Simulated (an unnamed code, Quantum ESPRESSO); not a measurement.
## CuSb (Pm-3m): what goes wrong in a phonon run

Aim: a sound run on CuSb (Pm-3m), then inputs with one fault each.

Method: DFT PBE, scalar-relativistic, plane waves, GBRV ultrasoft pseudopotentials, in Quantum ESPRESSO 7.5.

This is a report of a sequence of runs, with most program output left out.

The structure was built from a prototype and need not be the compound's stable phase.

## Step 1: Set-up

The structure is cubic, space group Pm-3m (No. 221). The conventional cell has a = 3.386 Å, b = 3.386 Å, c = 3.386 Å, α = 90.00°, β = 90.00°, γ = 90.00°. Cu has 8 Sb at 2.93 Å nearest. Nearest to Sb lie 8 Cu at 2.93 Å. Farther neighbours are not listed.

## Step 2: Self-consistent run for the response

Perturbation theory inherits every error of the wavefunctions, so the threshold is set near the limit of the arithmetic. Occupations are smeared.

The input, scf.in:

```
 &control
    calculation='scf',
    prefix='x',
    outdir='./tmp',
    pseudo_dir='./pseudo',
    tprnfor=.true.,
    tstress=.true.,
 /
 &system
    ibrav=1,
    celldm(1)=6.39952737,
    nat=2,
    ntyp=2,
    ecutwfc=45.0,
    ecutrho=270.0,
    occupations='smearing',
    smearing='mv',
    degauss=0.02,
 /
 &electrons
    conv_thr=1.0d-12,
    mixing_beta=0.7,
    electron_maxstep=100,
 /
ATOMIC_SPECIES
 Cu     63.5460  Cu.upf
 Sb    121.7600  Sb.upf
ATOMIC_POSITIONS crystal
 Cu     0.000000000   0.000000000   0.000000000
 Sb     0.500000000   0.500000000   0.500000000
K_POINTS automatic
 12 12 12 0 0 0
```

Started as:

```sh
$ OMP_NUM_THREADS=1 mpirun -n 4 pw.x -nk 4 -in scf.in > scf.out
```

Run time: 13 s. Hardware: 4 MPI ranks of Intel Xeon 6975P-C (Granite Rapids), shared host; 52 s of CPU time.

Read from the output:

```
volume per atom   : 19.42 Å³
pressure          : -0.1850 GPa
gap on the k-mesh : 0 eV
```

The cell stands at -0.18 GPa, close enough for phonons.

## Step 3: Zone-centre response

At q = 0 one unit cell holds all displacements; symmetry groups them into irreducible representations that are solved one by one. With smeared occupations no response to a homogeneous field can be asked.

The input, ph.in:

```
phonons
 &inputph
    prefix='x',
    outdir='./tmp',
    fildyn='g.dyn',
    tr2_ph=1.0d-18,
    alpha_mix(1)=0.4,
    nmix_ph=8,
 /
0.000000000000 0.000000000000 0.000000000000
```

Started as:

```sh
$ OMP_NUM_THREADS=1 mpirun -n 4 ph.x -nk 4 -in ph.in > ph.out
```

It took 2 min on 4 MPI ranks.

Read from the output:

```
largest acoustic frequency at the zone centre before the sum rule : 4.46 cm⁻¹
highest optical zone-centre mode (no LO-TO term)                  : 60.98 cm⁻¹
lowest optical zone-centre mode                                   : 60.98 cm⁻¹
```

The acoustic modes at Γ come out as far as 4.5 cm⁻¹ from zero, where they should vanish, a small numerical error.

## Step 4: Self-consistent run for the response: a potential file that isn't there

scf.in, as its differences from that of step 2:

```diff
@@ -20,8 +20,8 @@
  &electrons
-    conv_thr=1.0d-12,
+    conv_thr=1.0d-10,
     mixing_beta=0.7,
-    electron_maxstep=100,
+    electron_maxstep=60,
  /
 ATOMIC_SPECIES
- Cu     63.5460  Cu.upf
+ Cu     63.5460  Cu.UPF
  Sb    121.7600  Sb.upf
```

Started as:

```sh
$ OMP_NUM_THREADS=1 mpirun -n 4 pw.x -nk 4 -in scf.in > scf.out
```

Run time: 0.68 s. Hardware: 4 MPI ranks.

The program refused the input: “Error in routine readpp (1): file ./pseudo/Cu.UPF not found”.

The fault: a potential file that isn't there.

File names are case-sensitive and are looked up in pseudo_dir.

## Step 5: Ground state: a smearing far too narrow for the mesh

A fault is put into the input on purpose.

scf.in, as its differences from that of step 4:

```diff
@@ -17,3 +17,3 @@
     smearing='mv',
-    degauss=0.02,
+    degauss=5.0d-04,
  /
@@ -25,3 +25,3 @@
 ATOMIC_SPECIES
- Cu     63.5460  Cu.UPF
+ Cu     63.5460  Cu.upf
  Sb    121.7600  Sb.upf
```

The job ended after 15 s (4 MPI ranks).

The run ended normally, but on settings that are not sound.

The fault: a smearing far too narrow for the mesh; the pressure is -0.324 GPa against -0.1850 GPa in the sound run.

With so few points the Fermi surface is sampled by chance; width and mesh have to be chosen together.

## Step 6: Zone-centre response: a smearing far too narrow for the mesh

The response is run on the faulty ground state of the step before.

It starts from a fresh copy of the ground state of step 5.

ph.in, as its differences from that of step 3:

```diff
@@ -4,3 +4,3 @@
     outdir='./tmp',
-    fildyn='g.dyn',
+    fildyn='b.dyn',
     tr2_ph=1.0d-18,
@@ -8,2 +8,3 @@
     nmix_ph=8,
+    niter_ph=50,
  /
```

Started as:

```sh
$ OMP_NUM_THREADS=1 mpirun -n 4 ph.x -nk 4 -in ph.in > ph.out
```

It took 2 min on 4 MPI ranks.

The run ended normally, but on settings that are not sound.

The fault: a smearing far too narrow for the mesh; the modes run from 6 to 62 cm⁻¹, where the sound run has 4 to 61 cm⁻¹.

With so few points the Fermi surface is sampled by chance; width and mesh have to be chosen together.

## Step 7: What came out

```
A potential file that isn't there (pw.x)      : refused: Error in routine readpp (1): file ./pseudo/Cu.UPF not found
A smearing far too narrow for the mesh (pw.x) : ran to the end; the pressure is -0.324 GPa against -0.1850 GPa in the sound run
A smearing far too narrow for the mesh (ph.x) : ran to the end; the modes run from 6 to 62 cm⁻¹, where the sound run has 4 to 61 cm⁻¹
```

What this shows: An error message ends the chain for a potential file that isn't there. It runs on without an error for a smearing far too narrow for the mesh; there the results, not the exit status, have to be read.

[Host names and launcher messages were left out of these logs when they were recorded.]

[Logs are printed without paths, hosts, clocks, repeated set-up lines and the standing remarks that a program may print on its own settings, such as how far it seeks lower states.]

[Hosts, paths, dates, database ids (printed as entryN), source tags and the programs' standing remarks are cut or masked in the printed files.]
